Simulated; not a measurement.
# Simulated STM of Rh(310)

Aim: Tersoff-Hamann images and vacuum spectra of Rh(310).

Calculated with an electronic-structure code; plane-wave DFT, PBE-D3(BJ), built-in PAW, in the first sound run; inputs show where later runs differ.

### 1. The structure

The cell holds 15 atoms: 15 Rh. Its edges and angles: a = 3.800 Å, b = 6.008 Å, c = 25.412 Å, α = 90.0°, β = 90.0°, γ = 90.0°. Vacuum lies along c.

### 2. Relaxation

The structure is relaxed first, because levels and dipoles at a surface follow the positions of the outer atoms.

input.yaml

```yaml
crystal:
  lattice:
    - [3.8, 0.0, 0.0]
    - [0.0, 6.00832755, 0.0]
    - [0.0, 0.0, 25.411658576]
  atoms:
    - { symbol: Rh, position: [0.5, 0.9, 0.3344921377] }
    - { symbol: Rh, position: [0.0, 0.2, 0.358136118] }
    - { symbol: Rh, position: [0.5, 0.5, 0.3817800984] }
    - { symbol: Rh, position: [0.0, 0.8, 0.4054240787] }
    - { symbol: Rh, position: [0.5, 0.1, 0.429068059] }
    - { symbol: Rh, position: [0.0, 0.4, 0.4527120393] }
    - { symbol: Rh, position: [0.5, 0.7, 0.4763560197] }
    - { symbol: Rh, position: [0.0, 0.0, 0.5] }
    - { symbol: Rh, position: [0.5, 0.3, 0.5236439803] }
    - { symbol: Rh, position: [0.0, 0.6, 0.5472879607] }
    - { symbol: Rh, position: [0.5, 0.9, 0.570931941] }
    - { symbol: Rh, position: [0.0, 0.2, 0.5945759213] }
    - { symbol: Rh, position: [0.5, 0.5, 0.6182199016] }
    - { symbol: Rh, position: [0.0, 0.8, 0.641863882] }
    - { symbol: Rh, position: [0.5, 0.1, 0.6655078623] }
kpoints:
  mp_grid: { grid: [7, 5, 1] }
hamiltonian:
  xc: pbe
  dispersion: d3bj
scf:
  occupations: { method: fermi_dirac, width: 0.1 }
  convergence: { dr2_threshold: 1.0e-08 }
efield:
  axis: 3
  dipole_correction: true
  ramp_position: 0.97
  ramp_width: 0.06
relax:
  f_tol: 0.015
  max_steps: 90
  constraints: [{ sites: [0, 1, 2, 3, 4] }]
output:
  write_potential: true
  write_density: true
  volumetric_format: npy
```

Command:

```sh
$ dft run input.yaml --threads 4 --pin off --max-ram 6144MiB --backend cpu --events-out ev --progress --plain --runs-dir out
```

Numbers of over 12 decimals in the logs are rounded to 6 here.

Log:

```text
Engine: dft, x86_64-unknown-linux-gnu
Pseudopotentials: kind: paw
Pseudopotential: Rh, paw, valence charge 17, recommended cutoff 420 eV (normal), Rh.paw
Functional definition: PBE
  parameter kappa = 0.804
  parameter beta = 0.066725
  exchange = pbe_x(kappa = kappa, mu = beta*pi^2/3)
  correlation = pbe_c(beta = beta)
Crystal: 15 atoms, lattice volume = 580.190 Å³
Basis set: ecut = 420 eV, 11333 PW (Γ), exchange–correlation on 54×90×360 points (8 copies of the dense FFT grid, shifted against one another)
Bands: 153, of which v1, the nominal top of the filled ones, is band 128 counted from 1 (127 counted from 0)
Symmetry: 2 space group operations
k-points: 12 of 35 (time reversal used)
Non-local potential: Rh, projectors of the file, l = 0: 3, l = 1: 2, l = 2: 2, l = 3: 1
PAW form: soft (Blöchl's): semilocal exchange-correlation on the pseudo side does not see the compensation charge
PAW one-centre angular grid: Rh, 590 points (default); XC on 64 Gauss nodes
Initial density: superposition of atomic densities (neutral atoms: chi_scale 0, normalization atom), corrected by the library's trained network
Initial wavefunctions: pseudopotential atomic-orbital guess
Functional: x = pbe(κ = 0.804, μ = 0.219515), c = pbe(β = 0.066725)
SCF iter   1: F=—  HF=-96043.391112 eV  |F-HF|=—  |Δ(HF+E_count)|=         —  Δρ=6.23e-3  dr2=7.94e-1  ethr=1.77e-3  p=0.000 e·Å  D=1.18e-13 V/Å  ΔV_dip=-0.00 eV  dr2_dipole=1.37e-8  V_vac-E_F(+/−)=4.47/4.47 eV  ⟨swp⟩=8.1  Hψ=8378  notcnv=0  defer=17
efield: sawtooth ramp at fractional position 0.9700 (set: `efield.ramp_position`, or a place that a band, a saddle search or an elastic batch's reference lends), width 0.0600; the density the first Hamiltonian is built on has a dipole p = 0.000 e·Å; the dipole correction subtracts the counter field D = 1.18e-13 V/Å, which shifts the + side's vacuum level by -0.00 eV against the − side's; the planar-averaged density in the ramp window peaks in size at 3.9e-5 e/Å³
preconditioner: auto → LDOS  [metal: Δε(μ)=0.026 eV  Ē_g=5.060 eV  σ=0.100 eV  W_gap=0.06  n_scr=140 (ndim 8)  ℏωp=17.9 eV  f_vac=0.579  D(μ)=25.62/eV (n_scr^D=228)  β→1.0]
SCF iter   2: F=—  HF=-96043.376368 eV  |F-HF|=—  |Δ(HF+E_count)|=   1.47e-2  Δρ=2.24e-3  dr2=2.02e-2  ethr=3.12e-4  p=-0.000 e·Å  D=-1.33e-5 V/Å  ΔV_dip=0.00 eV  dr2_dipole=6.60e-8  V_vac-E_F(+/−)=4.68/4.68 eV  ⟨swp⟩=2.7  Hψ=2194  notcnv=0  defer=39
SCF iter   3: F=—  HF=-96043.374604 eV  |F-HF|=—  |Δ(HF+E_count)|=   1.76e-3  Δρ=1.16e-3  dr2=1.04e-2  ethr=7.91e-6  p=-0.000 e·Å  D=-6.27e-6 V/Å  ΔV_dip=0.00 eV  dr2_dipole=3.87e-8  V_vac-E_F(+/−)=4.65/4.65 eV  ⟨swp⟩=3.4  Hψ=4435  notcnv=0  defer=39
SCF iter   4: F=—  HF=-96043.372782 eV  |F-HF|=—  |Δ(HF+E_count)|=   1.82e-3  Δρ=3.22e-4  dr2=5.26e-4  ethr=4.06e-6  p=-0.000 e·Å  D=-3.37e-6 V/Å  ΔV_dip=0.00 eV  dr2_dipole=5.55e-9  V_vac-E_F(+/−)=4.67/4.67 eV  ⟨swp⟩=2.0  Hψ=2582  notcnv=0  defer=39
SCF iter   5: F=—  HF=-96043.372768 eV  |F-HF|=—  |Δ(HF+E_count)|=   1.35e-5  Δρ=6.79e-5  dr2=5.78e-5  ethr=2.06e-7  p=-0.000 e·Å  D=-2.07e-6 V/Å  ΔV_dip=0.00 eV  dr2_dipole=4.19e-10  V_vac-E_F(+/−)=4.67/4.67 eV  ⟨swp⟩=2.2  Hψ=2906  notcnv=0  defer=39
SCF iter   6: F=—  HF=-96043.372798 eV  |F-HF|=—  |Δ(HF+E_count)|=   2.95e-5  Δρ=2.38e-5  dr2=5.18e-6  ethr=2.27e-8  p=-0.000 e·Å  D=-6.19e-7 V/Å  ΔV_dip=0.00 eV  dr2_dipole=7.18e-12  V_vac-E_F(+/−)=4.67/4.67 eV  ⟨swp⟩=2.4  Hψ=3050  notcnv=0  defer=39
SCF iter   7: F=—  HF=-96043.371683 eV  |F-HF|=—  |Δ(HF+E_count)|=   1.12e-3  Δρ=9.50e-6  dr2=7.83e-7  ethr=2.03e-9  p=-0.000 e·Å  D=-1.77e-7 V/Å  ΔV_dip=0.00 eV  dr2_dipole=6.40e-13  V_vac-E_F(+/−)=4.68/4.68 eV  ⟨swp⟩=2.8  Hψ=3623  notcnv=0  defer=39
SCF iter   8: F=—  HF=-96043.371685 eV  |F-HF|=—  |Δ(HF+E_count)|=   2.34e-6  Δρ=3.54e-6  dr2=7.11e-8  ethr=3.07e-10  p=-0.000 e·Å  D=-6.32e-8 V/Å  ΔV_dip=0.00 eV  dr2_dipole=2.07e-12  V_vac-E_F(+/−)=4.68/4.68 eV  ⟨swp⟩=2.2  Hψ=2741  notcnv=0  defer=39
SCF iter   9: F=-96043.371685 eV  HF=-96043.371685 eV  |F-HF|=6.02e-8  |Δ(HF+E_count)|=   3.37e-7  Δρ=1.09e-6  dr2=8.99e-9  ethr=3.92e-12  p=-0.000 e·Å  D=-1.28e-8 V/Å  ΔV_dip=0.00 eV  dr2_dipole=1.42e-12  V_vac-E_F(+/−)=4.68/4.68 eV  ⟨swp⟩=10.2  Hψ=13695  notcnv=0
SCF 1 converged in 9 iterations: F = -96043.371685 eV  dr2 = 8.99e-9
  greatest PAW one-centre occupation: 1.000 electrons in one spin orbital (limit 2), on the Rh atom at site 8 (counted from 0), in its partial waves of l = 0
relax step   1: F+E_penalty+E_count = -96043.37168534 eV  Δ(F+E_penalty+E_count) = +0.000e0 eV  max|allowed force component| = 1.044e0 eV/Å  Δτ_max = 0.0000 Å  (9 SCF iters, accepted)
Initial density: handed on by an earlier stage of this run
Initial wavefunctions: those handed on with the density
iter 1 solved again at ethr=2.83e-3 eV; its pass at ethr=3.10e-3 eV (dr2=7.20e0 eV) is discarded
SCF iter   1: F=—  HF=-96043.590829 eV  |F-HF|=—  |Δ(HF+E_count)|=         —  Δρ=1.53e-2  dr2=6.20e0  ethr=2.83e-3  p=-0.000 e·Å  D=-5.33e-7 V/Å  ΔV_dip=0.00 eV  dr2_dipole=1.79e0  V_vac-E_F(+/−)=4.65/4.65 eV  ⟨swp⟩=1.0  Hψ=5926  notcnv=0  defer=48
efield: sawtooth ramp at fractional position 0.9700 (set: `efield.ramp_position`, or a place that a band, a saddle search or an elastic batch's reference lends), width 0.0600; the density the first Hamiltonian is built on has a dipole p = -0.000 e·Å; the dipole correction subtracts the counter field D = -5.33e-7 V/Å, which shifts the + side's vacuum level by +0.00 eV against the − side's; the planar-averaged density in the ramp window peaks in size at 2.0e-5 e/Å³
preconditioner: auto → LDOS  [metal: Δε(μ)=0.008 eV  Ē_g=5.178 eV  σ=0.100 eV  W_gap=0.02  n_scr=140 (ndim 8)  ℏωp=17.9 eV  f_vac=0.584  D(μ)=25.24/eV (n_scr^D=228)  β→1.0]
SCF iter   2: F=—  HF=-96043.480585 eV  |F-HF|=—  |Δ(HF+E_count)|=   1.10e-1  Δρ=5.21e-3  dr2=1.66e-1  ethr=2.43e-3  p=-0.008 e·Å  D=-2.44e-3 V/Å  ΔV_dip=0.06 eV  dr2_dipole=3.03e-2  V_vac-E_F(+/−)=4.74/4.68 eV  ⟨swp⟩=2.0  Hψ=1881  notcnv=0  defer=48
SCF iter   3: F=—  HF=-96043.480363 eV  |F-HF|=—  |Δ(HF+E_count)|=   2.22e-4  Δρ=3.82e-3  dr2=7.32e-2  ethr=6.50e-5  p=0.000 e·Å  D=1.75e-5 V/Å  ΔV_dip=-0.00 eV  dr2_dipole=2.17e-3  V_vac-E_F(+/−)=4.69/4.69 eV  ⟨swp⟩=3.2  Hψ=4139  notcnv=0  defer=48
SCF iter   4: F=—  HF=-96043.464592 eV  |F-HF|=—  |Δ(HF+E_count)|=   1.58e-2  Δρ=6.90e-4  dr2=5.20e-3  ethr=2.87e-5  p=-0.007 e·Å  D=-2.04e-3 V/Å  ΔV_dip=0.05 eV  dr2_dipole=1.03e-5  V_vac-E_F(+/−)=4.74/4.68 eV  ⟨swp⟩=2.0  Hψ=3298  notcnv=0  defer=48
[...]
SCF iter   9: F=-96043.482635 eV  HF=-96043.482635 eV  |F-HF|=1.71e-8  |Δ(HF+E_count)|=   1.10e-7  Δρ=5.15e-7  dr2=4.18e-9  ethr=3.92e-12  p=-0.007 e·Å  D=-2.22e-3 V/Å  ΔV_dip=0.06 eV  dr2_dipole=8.65e-12  V_vac-E_F(+/−)=4.74/4.68 eV  ⟨swp⟩=9.4  Hψ=12452  notcnv=0
SCF 3 converged in 9 iterations: F = -96043.482635 eV  dr2 = 4.18e-9
relax step   3: F+E_penalty+E_count = -96043.48263452 eV  Δ(F+E_penalty+E_count) = -1.860e-2 eV  max|allowed force component| = 4.190e-2 eV/Å  Δτ_max = 0.0427 Å  (9 SCF iters, accepted)
SCF iter   1: F=—  HF=-96043.483993 eV  |F-HF|=—  |Δ(HF+E_count)|=         —  Δρ=3.57e-4  dr2=2.95e-3  ethr=7.47e-6  p=-0.007 e·Å  D=-2.22e-3 V/Å  ΔV_dip=0.06 eV  dr2_dipole=9.69e-4  V_vac-E_F(+/−)=4.74/4.68 eV  ⟨swp⟩=2.0  Hψ=2886  notcnv=0  defer=47
efield: sawtooth ramp at fractional position 0.9700 (set: `efield.ramp_position`, or a place that a band, a saddle search or an elastic batch's reference lends), width 0.0600; the density the first Hamiltonian is built on has a dipole p = -0.007 e·Å; the dipole correction subtracts the counter field D = -2.22e-3 V/Å, which shifts the + side's vacuum level by +0.06 eV against the − side's; the planar-averaged density in the ramp window peaks in size at 2.0e-5 e/Å³
preconditioner: auto → LDOS  [metal: Δε(μ)=0.016 eV  Ē_g=5.158 eV  σ=0.100 eV  W_gap=0.04  n_scr=140 (ndim 8)  ℏωp=17.9 eV  f_vac=0.583  D(μ)=25.07/eV (n_scr^D=228)  β→1.0]
SCF iter   2: F=—  HF=-96043.483924 eV  |F-HF|=—  |Δ(HF+E_count)|=   6.89e-5  Δρ=1.27e-4  dr2=9.52e-5  ethr=1.16e-6  p=-0.007 e·Å  D=-2.21e-3 V/Å  ΔV_dip=0.06 eV  dr2_dipole=1.31e-5  V_vac-E_F(+/−)=4.74/4.68 eV  ⟨swp⟩=1.1  Hψ=2113  notcnv=0  defer=47
SCF iter   3: F=—  HF=-96043.483942 eV  |F-HF|=—  |Δ(HF+E_count)|=   1.75e-5  Δρ=8.53e-5  dr2=4.14e-5  ethr=3.73e-8  p=-0.007 e·Å  D=-2.25e-3 V/Å  ΔV_dip=0.06 eV  dr2_dipole=4.23e-6  V_vac-E_F(+/−)=4.74/4.68 eV  ⟨swp⟩=3.4  Hψ=4142  notcnv=0  defer=47
SCF iter   4: F=—  HF=-96043.483921 eV  |F-HF|=—  |Δ(HF+E_count)|=   2.05e-5  Δρ=1.52e-5  dr2=2.99e-6  ethr=1.63e-8  p=-0.007 e·Å  D=-2.21e-3 V/Å  ΔV_dip=0.06 eV  dr2_dipole=4.12e-8  V_vac-E_F(+/−)=4.74/4.68 eV  ⟨swp⟩=2.0  Hψ=2703  notcnv=0  defer=47
SCF iter   5: F=—  HF=-96043.482826 eV  |F-HF|=—  |Δ(HF+E_count)|=   1.10e-3  Δρ=7.48e-6  dr2=6.35e-7  ethr=1.17e-9  p=-0.007 e·Å  D=-2.21e-3 V/Å  ΔV_dip=0.06 eV  dr2_dipole=1.02e-10  V_vac-E_F(+/−)=4.74/4.68 eV  ⟨swp⟩=2.2  Hψ=2770  notcnv=0  defer=47
SCF iter   6: F=—  HF=-96043.482827 eV  |F-HF|=—  |Δ(HF+E_count)|=   7.87e-7  Δρ=2.24e-6  dr2=4.74e-8  ethr=2.49e-10  p=-0.007 e·Å  D=-2.20e-3 V/Å  ΔV_dip=0.06 eV  dr2_dipole=3.27e-10  V_vac-E_F(+/−)=4.74/4.68 eV  ⟨swp⟩=1.6  Hψ=2030  notcnv=0  defer=47
SCF iter   7: F=-96043.482827 eV  HF=-96043.482827 eV  |F-HF|=4.04e-8  |Δ(HF+E_count)|=   6.19e-8  Δρ=6.46e-7  dr2=2.63e-9  ethr=3.92e-12  p=-0.007 e·Å  D=-2.20e-3 V/Å  ΔV_dip=0.06 eV  dr2_dipole=3.00e-10  V_vac-E_F(+/−)=4.74/4.68 eV  ⟨swp⟩=9.8  Hψ=13010  notcnv=0
SCF 4 converged in 7 iterations: F = -96043.482827 eV  dr2 = 2.63e-9
relax step   4: F+E_penalty+E_count = -96043.48282706 eV  Δ(F+E_penalty+E_count) = -1.925e-4 eV  max|allowed force component| = 1.066e-2 eV/Å  Δτ_max = 0.0043 Å  (7 SCF iters, accepted)
NSCF: frozen V_eff on 12 k-points
the band table was solved once a step of the walk had ended and its energy, with any forces and stress, was formed, with the checks that follow a solve (8559 applications of the Hamiltonian). They found nothing against the state; the energy, forces and stress were not computed again (output.eigenvalues in the input reference)
WARN: The input density's exchange-correlation potential varies sharply where the density is thin. Do not read a vacuum level from v_tot or v_xc, or from such a field of the output density. On a cell that repeats whose density bears no net charge and no dipole along the vacuum's axis use v_es (v_loc + v_h of the components); under efield.dipole_correction with no amplitude use v_es + v_field, which holds any external [...]
SCF converged after 7 iterations
Free energy (F): -96043.482827 eV
Harris-Foulkes:  -96043.482827 eV  (|F-HF|=4.04e-8)
Internal energy: -96042.653455 eV  (E = F + TS)
E sigma→0 (E₀):  -96043.068141 eV
Entropy (-TS):   -0.829372 eV (-55.291 meV/atom)
Fermi energy:    4.910086 eV
Dipole field:    D = -0.002181 V/Å  (p = -0.006994 e·Å, saw-weighted, corrected)
Work function:   Φ+ = 4.7379 eV   Φ− = 4.6825 eV
Levels:          The Fermi level and band energies are counted from a zero that moves with the ramp; work functions are not
--- Per-component energies (eV) ---
  E_band       = -5662.158786
  E_kinetic    = 8591.183839
  E_local      = -481607.548308  (includes V_loc(G=0)·N_el)
  E_nonlocal   = 5334.583820
  E_hartree    = 235129.184677
  E_xc         = -3317.526914
  E_vxc        = -4163.154989  (∫ρ·V_xc dr)
  E_paw        = -53809.507696  (= ΣΔE_a)
  E_vpaw       = -4075.581458  (= ΣTr[D̂ρ^β])
  E_aug_tail   = 0.012778  (compensation charges beyond the density's cutoff)
  E_efield     = 0.000008  (sawtooth field / dipole correction)
  E_vefield    = -0.014899  (∫n·V_field dr)
  E_ewald      = 193644.159408
  E_disp       = -7.195067  (pairwise vdW)
  E_smearing   = -0.829372  (= −TS)
  E_closure    = -0.000000  (closes the sum)
  Σ components = -96043.482827   (vs F -96043.482827, Δ=0.00e0)
--- Forces (eV/Å), atoms counted from 1 ---
  atom   1  Rh     0.00000000     0.10926241     1.01479385
  atom   2  Rh     0.00000000    -0.25317285     0.37530603
  atom   3  Rh    -0.00000000    -0.11758999    -0.26428225
  atom   4  Rh     0.00000000     0.06494357    -0.65733243
  atom   5  Rh     0.00000000     0.19775654    -0.46728669
  atom   6  Rh     0.00000000    -0.00281724    -0.00300912
  atom   7  Rh     0.00000000     0.00158664     0.00428112
  atom   8  Rh     0.00000000    -0.00030757     0.00457332
  atom   9  Rh    -0.00000000    -0.00094813    -0.00185195
  atom  10  Rh    -0.00000000     0.00231591    -0.00117395
  atom  11  Rh     0.00000000    -0.00554785    -0.01065729
  atom  12  Rh    -0.00000000     0.00123087     0.01010603
  atom  13  Rh     0.00000000    -0.00165478    -0.00134864
  atom  14  Rh    -0.00000000    -0.00243213    -0.00032444
  atom  15  Rh    -0.00000000     0.00735964    -0.00176497
  max |Σ_I F_I| component: 2.86e-5 eV/Å
--- Band table (eV; the first three rows and the last of 12) ---
  k-point 0: bands = [... 124 lower, 4.7529, 4.9119, 4.9361, 4.9426, 5.0037, 5.0037, 5.2301, 5.2881, ... 21 higher]
  k-point 1: bands = [... 124 lower, 4.8171, 4.8524, 4.9146, 4.9735, 5.0009, 5.0923, 5.1290, 5.1873, ... 21 higher]
  k-point 2: bands = [... 124 lower, 4.7621, 4.8403, 4.8907, 4.9587, 5.1050, 5.1112, 5.2042, 5.3096, ... 21 higher]
  k-point 11: bands = [... 124 lower, 4.6481, 4.7208, 4.7565, 4.8771, 4.9692, 5.0383, 5.1516, 5.2551, ... 21 higher]
--- Relaxed structure (4 steps of the walk, 4 accepted, 0 SCFs on fresh bases) ---
  F+E_penalty+E_count = -96043.48282706 eV   max|allowed force component| = 1.066e-2 eV/Å
  atoms:
    - { symbol: Rh, position: [0.5, 0.900000, 0.334492] }
    - { symbol: Rh, position: [0.0, 0.200000, 0.358136118] }
    - { symbol: Rh, position: [0.5, 0.500000, 0.381780] }
    - { symbol: Rh, position: [0.0, 0.800000, 0.405424] }
    - { symbol: Rh, position: [0.5, 0.100000, 0.429068] }
    - { symbol: Rh, position: [3.2911795369439933e-19, 0.401875, 0.451298] }
    - { symbol: Rh, position: [0.5, 0.698302, 0.475733] }
    - { symbol: Rh, position: [-2.2157773458315567e-19, -0.00126225, 0.499477] }
    - { symbol: Rh, position: [0.5, 0.297684, 0.522768] }
    - { symbol: Rh, position: [-1.3021002014834605e-18, 0.592582, 0.546415] }
    - { symbol: Rh, position: [0.5, 0.893805, 0.569515] }
    - { symbol: Rh, position: [-1.1028594482445032e-19, 0.199372, 0.594715] }
    - { symbol: Rh, position: [0.5, 0.498795, 0.617485] }
    - { symbol: Rh, position: [-1.8419498370650073e-19, 0.798951, 0.638105] }
    - { symbol: Rh, position: [0.5, 0.095544, 0.659763] }
```

Elapsed: 1.9 min, on 4 threads of AMD EPYC 7B13 (Zen 3), shared host; peak memory 2.2 GiB.

Step by step:

```
step  energy less that of the first step (eV)  largest force component (eV/Å)
   1                                   0.0000                          1.0444
   2                                  -0.0924                          0.5475
   3                                  -0.1109                          0.0419
   4                                  -0.1111                          0.0107
```

Forces are held to the 2 operations that the run works with; a distortion that breaks them can't arise in this run.

The atoms that moved most (Å):

```
atom     dx      dy      dz  length
Rh15  0.000  -0.027  -0.146   0.148
Rh14  0.000  -0.006  -0.096   0.096
Rh11  0.000  -0.037  -0.036   0.052
Rh10  0.000  -0.045  -0.022   0.050
 Rh6  0.000   0.011  -0.036   0.038
 Rh9  0.000  -0.014  -0.022   0.026
Rh13  0.000  -0.007  -0.019   0.020
 Rh7  0.000  -0.010  -0.016   0.019
```

Final coordinates:

```cif
data_structure
_symmetry_space_group_name_H-M 'P 1'
_symmetry_Int_Tables_number 1
_cell_length_a 3.8000
_cell_length_b 6.0083
_cell_length_c 25.4117
_cell_angle_alpha 90.000
_cell_angle_beta 90.000
_cell_angle_gamma 90.000
_cell_volume 580.19
loop_
_atom_site_label
_atom_site_type_symbol
_atom_site_fract_x
_atom_site_fract_y
_atom_site_fract_z
_atom_site_occupancy
Rh1 Rh 0.50000 0.90000 0.33449 1
Rh2 Rh 0.00000 0.20000 0.35814 1
Rh3 Rh 0.50000 0.50000 0.38178 1
Rh4 Rh 0.00000 0.80000 0.40542 1
Rh5 Rh 0.50000 0.10000 0.42907 1
Rh6 Rh 0.00000 0.40187 0.45130 1
Rh7 Rh 0.50000 0.69830 0.47573 1
Rh8 Rh 0.00000 0.99874 0.49948 1
Rh9 Rh 0.50000 0.29768 0.52277 1
Rh10 Rh 0.00000 0.59258 0.54642 1
Rh11 Rh 0.50000 0.89381 0.56952 1
Rh12 Rh 0.00000 0.19937 0.59472 1
Rh13 Rh 0.50000 0.49880 0.61748 1
Rh14 Rh 0.00000 0.79895 0.63810 1
Rh15 Rh 0.50000 0.09554 0.65976 1
```

This step gave:

| Item | Value |
| --- | --- |
| energy at zero smearing | -96043.0681 eV |
| work function, upper face | 4.738 eV |
| work function, lower face | 4.682 eV |
| dipole along the normal | -0.006994 e·Å |
| step between the vacuum levels | 0.05543 eV |

The relaxation took 4 steps and lowered the energy by 0.11 eV; the largest force on the free atoms ends at 0.011 eV/Å.

The work function of the upper face is 4.74 eV.

[end of part 1 of 3]

[Logs are printed without paths, hosts, clocks, repeated set-up lines and the standing remarks that a program may print on its own settings, such as how far it seeks lower states.]

[Hosts, paths, dates, database ids (printed as entryN), source tags and the programs' standing remarks are cut or masked in the printed files.]
